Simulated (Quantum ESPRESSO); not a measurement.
# VO2: Hubbard U from linear response

Aim: a Hubbard U for V in VO2 from linear response.

Main program and level: Quantum ESPRESSO 7.5; functionals named at each step; plane waves, U on orthogonalised atomic orbitals unless named otherwise, collinear spin, no spin–orbit coupling.

The database entry behind the starting cell differs from later determinations by our own check (a about 0.6 % short), so it need not match the best structure at ambient conditions.

**1. Set-up**

Symmetry: P4_2/mnm, No. 136, tetragonal system. Conventional cell: a = 4.530 Å, b = 4.530 Å, c = 2.869 Å, α = 90.00°, β = 90.00°, γ = 90.00°. Nearest to V lie 6 O at 1.90 to 1.95 Å. Nearest to O lie 3 V at 1.90 to 1.95 Å. Farther neighbours and most contacts between anions are not listed.

**2. Choosing the state**

The response depends on the magnetic state, so a state is chosen first, with a typed U.

2 starts were run under PBE with U = 3.04 eV on V d, ortho-atomic projectors, Quantum ESPRESSO with GBRV potentials; the lowest per atom is taken, and its run is shown. Energies are taken at zero occupation width.

Contents of pw.in:

```
&control
  calculation = 'scf'
  prefix = 'pw'
  outdir = './tmp/'
  pseudo_dir = './pseudo/'
  verbosity = 'low'
/
&system
  ibrav = 0
  nat = 12
  ntyp = 3
  ecutwfc = 45
  ecutrho = 360
  nbnd = 69
  occupations = 'smearing'
  smearing = 'fd'
  degauss = 0.00367493
  nspin = 2
  starting_magnetization(1) = 0.1538
  starting_magnetization(2) = -0.1538
/
&electrons
  conv_thr = 3.0e-08
  electron_maxstep = 120
  mixing_beta = 0.3
  mixing_mode = 'plain'
/
ATOMIC_SPECIES
  V1 50.9415 V.upf
  V2 50.9415 V.upf
  O 15.9990 O.upf
CELL_PARAMETERS angstrom
  4.53000000 0.00000000 0.00000000
  0.00000000 4.53000000 0.00000000
  0.00000000 0.00000000 5.73800000
ATOMIC_POSITIONS crystal
  V1 0.00000000 0.00000000 0.00000000
  V2 0.00000000 0.00000000 0.50000000
  V1 0.50000000 0.50000000 0.25000000
  V2 0.50000000 0.50000000 0.75000000
  O 0.30500000 0.30500000 0.00000000
  O 0.30500000 0.30500000 0.50000000
  O 0.19500000 0.80500000 0.25000000
  O 0.19500000 0.80500000 0.75000000
  O 0.69500000 0.69500000 0.00000000
  O 0.69500000 0.69500000 0.50000000
  O 0.80500000 0.19500000 0.25000000
  O 0.80500000 0.19500000 0.75000000
K_POINTS automatic
  5 5 4 0 0 0
HUBBARD {ortho-atomic}
U V1-3d 3.04
U V2-3d 3.04
```

Run with:

```bash
> OMP_NUM_THREADS=1 mpirun -n 4 pw.x -nk 4 -in pw.in > pw.out
```

The program printed:

```text
Program PWSCF v.7.5 starts
[...]
unit-cell volume          =     794.6091 (a.u.)^3
     number of atoms/cell      =           12
[...]
number of electrons       =       100.00
     number of Kohn-Sham states=           69
     kinetic-energy cutoff     =      45.0000  Ry
     charge density cutoff     =     360.0000  Ry
     scf convergence threshold =      3.0E-08
[...]
Exchange-correlation= SLA  PW   PBE  PBE
[...]
Hubbard projectors: ortho-atomic
     Hubbard parameters of DFT+U (Dudarev formulation) in eV:
[...]
atomic species   magnetization
[...]
8 Sym. Ops. (no inversion) found ( 4 have fractional translation)
[...]
number of k points=    18  Fermi-Dirac smearing, width (Ry)=  0.0037
[...]
Number of occupied Hubbard levels =   12.0000
     Atomic wfc used for Hubbard projectors are orthogonalized
[...]
iteration #  1     ecut=    45.00 Ry     beta= 0.30
[...]
Number of occupied Hubbard levels =    8.7321
[...]
total energy              =    -837.34647332 Ry
     estimated scf accuracy    <       5.83567432 Ry
     total magnetization       =    -0.00 Bohr mag/cell
     absolute magnetization    =     4.87 Bohr mag/cell
     iteration #  2     ecut=    45.00 Ry     beta= 0.30
[...]
total energy              =    -838.40405650 Ry
     estimated scf accuracy    <       1.19979213 Ry
[...]
k = 0.0000 0.0000-0.3947 (  4008 PWs)   bands (ev):
[...]
k = 0.0000 0.2000 0.0000 (  4048 PWs)   bands (ev):
[...]
k = 0.0000 0.2000-0.3947 (  4042 PWs)   bands (ev):
[...]
k = 0.0000 0.4000-0.3947 (  4064 PWs)   bands (ev):
[...]
k = 0.2000 0.2000-0.3947 (  4046 PWs)   bands (ev):
[...]
k = 0.2000 0.4000-0.3947 (  4052 PWs)   bands (ev):
[...]
k = 0.4000 0.4000 0.0000 (  4065 PWs)   bands (ev):
[...]
k = 0.4000 0.4000 0.1974 (  4043 PWs)   bands (ev):
[...]
15.3215  15.6130  15.8869  15.9297  21.2536
          k = 0.4000 0.4000-0.3947 (  4044 PWs)   bands (ev):
[...]
9.8088  10.0424  11.7838  11.8688  12.1771  12.4395  12.5600  12.6879
    13.0480  13.1380  13.2537  13.4330  14.5157  14.6860  14.9084  15.2588
    15.3127  15.5574  15.6891  15.7860  21.6570
     the Fermi energy is    10.8550 ev
!    total energy              =    -838.76121643 Ry
     estimated scf accuracy    <       0.00000003 Ry
     smearing contrib. (-TS)   =      -0.00000233 Ry
     internal energy E=F+TS    =    -838.76121411 Ry
     The total energy is F=E-TS. E is the sum of the following terms:
     one-electron contribution =    -318.96445105 Ry
     hartree contribution      =     209.63491409 Ry
     xc contribution           =    -136.90496733 Ry
     ewald contribution        =    -593.24561240 Ry
     Hubbard energy            =       0.71890258 Ry
     total magnetization       =     0.00 Bohr mag/cell
     absolute magnetization    =     4.30 Bohr mag/cell
     convergence has been achieved in  17 iterations
=------------------------------------------------------------------------------=
   JOB DONE.
=------------------------------------------------------------------------------=
```

It took 78 s on 4 MPI ranks of Arm Neoverse V2, shared host; peak memory 1.1 GiB.

```
                       start  atoms        final state  energy (meV an atom)
                 parallel ++      6      ferromagnetic                  62.7
compensated q=(0,0,1/2) +−+−     12  antiferromagnetic                   0.0
```

Spin moment in the sphere by atom:

```
atom  spin moment in the sphere (μB)
  V1                           0.786
  V2                          -0.786
  V3                           0.786
  V4                          -0.786
  O5                          -0.015
  O6                           0.015
  O7                          -0.015
  O8                           0.015
  O9                          -0.015
 O10                           0.015
 O11                          -0.015
 O12                           0.015
```

**3. Reference state for the response (PBE, q = 0 alone, QE, GBRV)**

The response needs a tightly converged ground state with the Hubbard machinery on and a vanishing or chosen U.

The potential files are GBRV's for PBE; pw.x takes the functional from them.

pw.in, as its differences from that of step 2:

```diff
@@ -14,2 +14,3 @@
   nbnd = 69
+  force_symmorphic = .true.
   occupations = 'smearing'
@@ -18,7 +19,7 @@
   nspin = 2
-  starting_magnetization(1) = 0.1538
-  starting_magnetization(2) = -0.1538
+  starting_magnetization(1) = 0.0692
+  starting_magnetization(2) = -0.0692
 /
 &electrons
-  conv_thr = 3.0e-08
+  conv_thr = 3.0e-11
   electron_maxstep = 120
@@ -49,5 +50,5 @@
 K_POINTS automatic
-  5 5 4 0 0 0
+  4 4 3 0 0 0
 HUBBARD {ortho-atomic}
-U V1-3d 3.04
-U V2-3d 3.04
+U V1-3d 1e-08
+U V2-3d 1e-08
```

The program printed:

```text
[banner, memory and clock lines left out]
Program PWSCF v.7.5 starts
[...]
unit-cell volume          =     794.6091 (a.u.)^3
     number of atoms/cell      =           12
[...]
number of electrons       =       100.00
     number of Kohn-Sham states=           69
     kinetic-energy cutoff     =      45.0000  Ry
     charge density cutoff     =     360.0000  Ry
     scf convergence threshold =      3.0E-11
[...]
Exchange-correlation= SLA  PW   PBE  PBE
[...]
Hubbard projectors: ortho-atomic
     Hubbard parameters of DFT+U (Dudarev formulation) in eV:
[...]
atomic species   magnetization
[...]
4 Sym. Ops. (no inversion) found
[...]
number of k points=    14  Fermi-Dirac smearing, width (Ry)=  0.0037
[...]
Number of occupied Hubbard levels =   12.0000
     Atomic wfc used for Hubbard projectors are orthogonalized
[...]
iteration #  1     ecut=    45.00 Ry     beta= 0.30
[...]
Number of occupied Hubbard levels =    9.0266
[...]
total energy              =    -838.24296664 Ry
     estimated scf accuracy    <       5.49808448 Ry
     total magnetization       =     0.00 Bohr mag/cell
     absolute magnetization    =     2.41 Bohr mag/cell
     iteration #  2     ecut=    45.00 Ry     beta= 0.30
[...]
total energy              =    -839.11323115 Ry
     estimated scf accuracy    <       2.30082884 Ry
     total magnetization       =     0.00 Bohr mag/cell
     absolute magnetization    =     2.85 Bohr mag/cell
     iteration #  3     ecut=    45.00 Ry     beta= 0.30
[...]
total energy              =    -839.53024436 Ry
     estimated scf accuracy    <       0.28480209 Ry
     total magnetization       =     0.00 Bohr mag/cell
     absolute magnetization    =     2.71 Bohr mag/cell
[...]
total energy              =    -839.57398676 Ry
[...]
iteration # 23     ecut=    45.00 Ry     beta= 0.30
[...]
total energy              =    -839.57398677 Ry
     estimated scf accuracy    <          2.2E-09 Ry
     total magnetization       =    -0.00 Bohr mag/cell
     absolute magnetization    =     2.94 Bohr mag/cell
     iteration # 24     ecut=    45.00 Ry     beta= 0.30
[...]
!    total energy              =    -839.57398677 Ry
     estimated scf accuracy    <          1.8E-11 Ry
[...]
one-electron contribution =    -319.49585346 Ry
     hartree contribution      =     209.83821292 Ry
     xc contribution           =    -136.66342774 Ry
     ewald contribution        =    -593.24561240 Ry
     Hubbard energy            =       0.00000000 Ry
     total magnetization       =    -0.00 Bohr mag/cell
     absolute magnetization    =     2.94 Bohr mag/cell
     convergence has been achieved in  31 iterations
[...]
```

Elapsed: 1.9 min, on 4 MPI ranks; peak memory 1 GiB; 7.5 min of CPU time.

Numbers from this step:

| Item | Value |
| --- | --- |
| magnetization | 0 μB |
| final state | antiferromagnetic |
| largest moment | 0.532 μB |

The largest moment is 0.53 μB here against 0.79 μB in the state chosen above, so the response is measured on a state that differs from it.

**4. PBE, q = 0 alone, QE, GBRV**

The cheapest recipe shifts the site in the one cell. hp.x does this by perturbation theory on a saved ground state with a vanishing U.

Contents of hp.in:

```
&inputhp
  prefix = 'pw'
  outdir = './tmp/'
  nq1 = 1, nq2 = 1, nq3 = 1
  conv_thr_chi = 1.0e-06
  iverbosity = 2
/
```

Run with:

```bash
> OMP_NUM_THREADS=1 mpirun -n 4 hp.x -nk 4 -in hp.in > hp.out
```

The program printed:

```text
[banner, memory and clock lines left out]
Program HP v.7.5 starts
[...]
Calculation of Hubbard parameters using the HP code based on DFPT
[...]
Exchange-correlation= PBE
[...]
unit-cell volume          =      794.6091 (a.u.)^3
     number of atoms/cell      =            12
[...]
Input Hubbard parameters (in eV):
[...]
The grid of q-points ( 1, 1, 1)  (  1 q-points ) :
[...]
Calculation for q #   1 = (   0.0000000   0.0000000   0.0000000 )
[...]
G cutoff =  668.2468  (  91677 G-vectors)     FFT grid: ( 54, 54, 72)
     G cutoff =  334.1234  (  32367 G-vectors)  smooth grid: ( 40, 40, 48)
[...]
Atomic wfc used for the projector on the Hubbard manifold are orthogonalized
[...]
atom #  1   q point #   1   iter #   1
[...]
chi:   1  -1.6764748535
      chi:   2   0.4659264071
      chi:   3   0.3816466744
      chi:   4   0.3840036994
[...]
atom #  1   q point #   1   iter #   2
[...]
chi:   1  10.6938230243   residue:   12.3702978778
      chi:   2  -4.1068322537   residue:    4.5727586608
      chi:   3  -3.2756461117   residue:    3.6572927862
      chi:   4  -3.1832798684   residue:    3.5672835678
[...]
atom #  1   q point #   1   iter #   3
[...]
chi:   1   0.0196945159   residue:   10.6741285083
      chi:   2   0.1687307293   residue:    4.2755629829
[...]
atom #  1   q point #   1   iter #   4
[...]
atom #  1   q point #   1   iter #   5
[...]
atom #  1   q point #   1   iter #   6
[...]
atom #  1   q point #   1   iter #  64
[...]
atom #  1   q point #   1   iter #  65
[...]
atom #  1   q point #   1   iter #  66
[...]
chi:   2   0.0042368298   residue:    0.0000008235
      chi:   3   0.0017162394   residue:    0.0000001064
      chi:   4   0.0038814606   residue:    0.0000004733
[...]
CONVERGENCE HAS BEEN REACHED
[...]
q #   1 =  0.000000000   0.000000000   0.000000000
     Post-processing calculation of Hubbard parameters ...
[...]
```

Wall time 21 min (4 MPI ranks); peak memory 0.97 GiB.

Bare and screened response, and U:

```
              site  electrons  χ₀ (1/eV)  χ (1/eV)  U (eV)
V (site 1 of hp.x)      3.302     -1.676   -0.1475    5.87
V (site 2 of hp.x)      3.302     -1.676   -0.1475    5.87
V (site 3 of hp.x)      3.302     -1.676   -0.1475    5.87
V (site 4 of hp.x)      3.302     -1.676   -0.1475    5.87
```

For V the on-site elements alone give 1/χ₀ − 1/χ = 6.19 eV, and the program reports 5.87 eV from the full matrices.

U on V is 5.87 eV. All images of the site are shifted together here, so the value is not converged.

The response is measured on a state that is antiferromagnetic, 0.5 μB.

**5. SCF at the computed U (PBE+U (5.87 eV, computed), QE, GBRV)**

A last run at the computed value shows what it does to the state.

pw.in, as its differences from that of step 3:

```diff
@@ -14,3 +14,2 @@
   nbnd = 69
-  force_symmorphic = .true.
   occupations = 'smearing'
@@ -23,3 +22,3 @@
 &electrons
-  conv_thr = 3.0e-11
+  conv_thr = 3.0e-08
   electron_maxstep = 120
@@ -52,3 +51,3 @@
 HUBBARD {ortho-atomic}
-U V1-3d 1e-08
-U V2-3d 1e-08
+U V1-3d 5.87
+U V2-3d 5.87
```

Run with:

```bash
> OMP_NUM_THREADS=1 mpirun -n 4 pw.x -nk 4 -in pw.in > pw.out
```

The program printed:

```text
[banner, memory and clock lines left out]
Program PWSCF v.7.5 starts
[...]
unit-cell volume          =     794.6091 (a.u.)^3
     number of atoms/cell      =           12
[...]
number of electrons       =       100.00
     number of Kohn-Sham states=           69
     kinetic-energy cutoff     =      45.0000  Ry
     charge density cutoff     =     360.0000  Ry
[...]
The total energy is F=E-TS. E is the sum of the following terms:
     one-electron contribution =    -318.11017667 Ry
     hartree contribution      =     208.84724839 Ry
     xc contribution           =    -136.91063015 Ry
     ewald contribution        =    -593.24561240 Ry
     Hubbard energy            =       1.30732533 Ry
     total magnetization       =    -0.00 Bohr mag/cell
     absolute magnetization    =     4.51 Bohr mag/cell
     convergence has been achieved in  16 iterations
[key lines of the parts left out:]
!    total energy              =    -838.11184550 Ry
the Fermi energy is    10.9100 ev
```

It took 52 s on 4 MPI ranks; peak memory 0.99 GiB.

Read from the output:

```
magnetization  : 0 μB
final state    : antiferromagnetic
largest moment : 0.824 μB
```

**6. Reference state for the response (PBE, q = 0 alone, with V, QE, GBRV)**

The response needs a tightly converged ground state with the Hubbard machinery on and a vanishing or chosen U.

pw.in, as its differences from that of step 5:

```diff
@@ -14,2 +14,3 @@
   nbnd = 69
+  force_symmorphic = .true.
   occupations = 'smearing'
@@ -22,3 +23,3 @@
 &electrons
-  conv_thr = 3.0e-08
+  conv_thr = 3.0e-11
   electron_maxstep = 120
@@ -51,3 +52,13 @@
 HUBBARD {ortho-atomic}
-U V1-3d 5.87
-U V2-3d 5.87
+V V1-3d V1-3d 1 1 1e-08
+V V1-3d V1-3d 3 3 1e-08
+V V2-3d V2-3d 2 2 1e-08
+V V2-3d V2-3d 4 4 1e-08
+V O-2p O-2p 5 5 1e-08
+V O-2p O-2p 6 6 1e-08
+V O-2p O-2p 7 7 1e-08
+V O-2p O-2p 8 8 1e-08
+V O-2p O-2p 9 9 1e-08
+V O-2p O-2p 10 10 1e-08
+V O-2p O-2p 11 11 1e-08
+V O-2p O-2p 12 12 1e-08
```

The program printed:

```text
[banner, memory and clock lines left out]
Program PWSCF v.7.5 starts
[...]
unit-cell volume          =     794.6091 (a.u.)^3
     number of atoms/cell      =           12
[...]
number of electrons       =       100.00
     number of Kohn-Sham states=           69
     kinetic-energy cutoff     =      45.0000  Ry
     charge density cutoff     =     360.0000  Ry
     scf convergence threshold =      3.0E-11
[...]
estimated scf accuracy    <          1.8E-11 Ry
[...]
one-electron contribution =    -319.49585346 Ry
     hartree contribution      =     209.83821291 Ry
     xc contribution           =    -136.66342774 Ry
     ewald contribution        =    -593.24561240 Ry
     Hubbard energy            =       0.00000001 Ry
     total magnetization       =    -0.00 Bohr mag/cell
     absolute magnetization    =     2.94 Bohr mag/cell
     convergence has been achieved in  31 iterations
[...]
[key lines of the parts left out:]
!    total energy              =    -839.57398677 Ry
```

Wall time 2 min (4 MPI ranks); peak memory 1.1 GiB; 8 min of CPU time.

Read from the output:

```yaml
magnetization: 0 μB
final_state: antiferromagnetic
largest_moment: 0.532 μB
```

The largest moment is 0.53 μB here against 0.79 μB in the state chosen above, so the response is measured on a state that differs from it.

**7. PBE, q = 0 alone, with V, QE, GBRV**

With the ligand p shell among the responding shells, the off-diagonal response gives the inter-site V too, and the on-site U can change with the larger space. hp.x does this by perturbation theory on a saved ground state with a vanishing U.

hp.in is that of step 4.

Run with:

```bash
> OMP_NUM_THREADS=1 mpirun -n 4 hp.x -nk 4 -in hp.in > hp.out
```

The program printed:

```text
Program HP v.7.5 starts
[...]
Calculation of Hubbard parameters using the HP code based on DFPT
[...]
Exchange-correlation= PBE
[...]
unit-cell volume          =      794.6091 (a.u.)^3
     number of atoms/cell      =            12
[...]
Input Hubbard parameters (in eV):
[...]
The grid of q-points ( 1, 1, 1)  (  1 q-points ) :
[...]
Calculation for q #   1 = (   0.0000000   0.0000000   0.0000000 )
[...]
G cutoff =  668.2468  (  91677 G-vectors)     FFT grid: ( 54, 54, 72)
     G cutoff =  334.1234  (  32367 G-vectors)  smooth grid: ( 40, 40, 48)
[...]
Atomic wfc used for the projector on the Hubbard manifold are orthogonalized
[...]
atom #  1   q point #   1   iter #   1
[...]
chi:   1  -1.6764748551
      chi:   2   0.4659264076
      chi:   3   0.3816466755
[...]
chi:  11   0.0640099051
      chi:  12   0.0510225212
[...]
atom #  1   q point #   1   iter #   2
[...]
chi:   1  10.6938232653   residue:   12.3702981204
      chi:   2  -4.1068323765   residue:    4.5727587841
      chi:   3  -3.2756466871   residue:    3.6572933626
[...]
atom #  1   q point #   1   iter #   3
[...]
atom #  1   q point #   1   iter #  61
[...]
chi:  11   0.0176561916   residue:    0.0000003601
      chi:  12   0.0173956414   residue:    0.0000004499
[...]
atom #  1   q point #   1   iter #  62
```

Run time: 21 min. Hardware: 4 MPI ranks; peak memory 0.98 GiB.

The run was stopped unfinished when the time set aside for it ran out, so what it printed is not taken as a result.

**8. Reference state for the response (PBE, q = 0 alone, from U = 3 eV, QE, GBRV)**

The response needs a tightly converged ground state with the Hubbard machinery on and a vanishing or chosen U.

pw.in, as its differences from that of step 6:

```diff
@@ -52,13 +52,3 @@
 HUBBARD {ortho-atomic}
-V V1-3d V1-3d 1 1 1e-08
-V V1-3d V1-3d 3 3 1e-08
-V V2-3d V2-3d 2 2 1e-08
-V V2-3d V2-3d 4 4 1e-08
-V O-2p O-2p 5 5 1e-08
-V O-2p O-2p 6 6 1e-08
-V O-2p O-2p 7 7 1e-08
-V O-2p O-2p 8 8 1e-08
-V O-2p O-2p 9 9 1e-08
-V O-2p O-2p 10 10 1e-08
-V O-2p O-2p 11 11 1e-08
-V O-2p O-2p 12 12 1e-08
+U V1-3d 3
+U V2-3d 3
```

Run with:

```bash
> OMP_NUM_THREADS=1 mpirun -n 4 pw.x -nk 4 -in pw.in > pw.out
```

The program printed:

```text
[banner, memory and clock lines left out]
Program PWSCF v.7.5 starts
[...]
unit-cell volume          =     794.6091 (a.u.)^3
     number of atoms/cell      =           12
[...]
number of electrons       =       100.00
     number of Kohn-Sham states=           69
     kinetic-energy cutoff     =      45.0000  Ry
     charge density cutoff     =     360.0000  Ry
     scf convergence threshold =      3.0E-11
[...]
estimated scf accuracy    <       0.00000667 Ry
     total magnetization       =     0.00 Bohr mag/cell
     absolute magnetization    =     5.03 Bohr mag/cell
     iteration #120     ecut=    45.00 Ry     beta= 0.30
[...]
total energy              =    -838.66810940 Ry
     estimated scf accuracy    <       0.00000437 Ry
     total magnetization       =    -0.00 Bohr mag/cell
     absolute magnetization    =     5.03 Bohr mag/cell
     End of self-consistent calculation
     convergence NOT achieved after 120 iterations: stopping
```

Wall time 6.6 min (4 MPI ranks); peak memory 1 GiB.

The run stopped without converging, so none of its numbers is a property of the system.

[end of part 1 of 2]

[Logs and program files are shortened in this print: banners, set-up blocks, solver, clock and traceback lines can be left out without a mark of their own.]

[Logs are printed without paths, hosts, clocks, repeated set-up lines and the standing remarks that a program may print on its own settings, such as how far it seeks lower states.]

[Hosts, paths, dates, database ids (printed as entryN), source tags and the programs' standing remarks are cut or masked in the printed files.]

[Where a cell is said to come from a database of computed structures, the database is the Materials Project.]
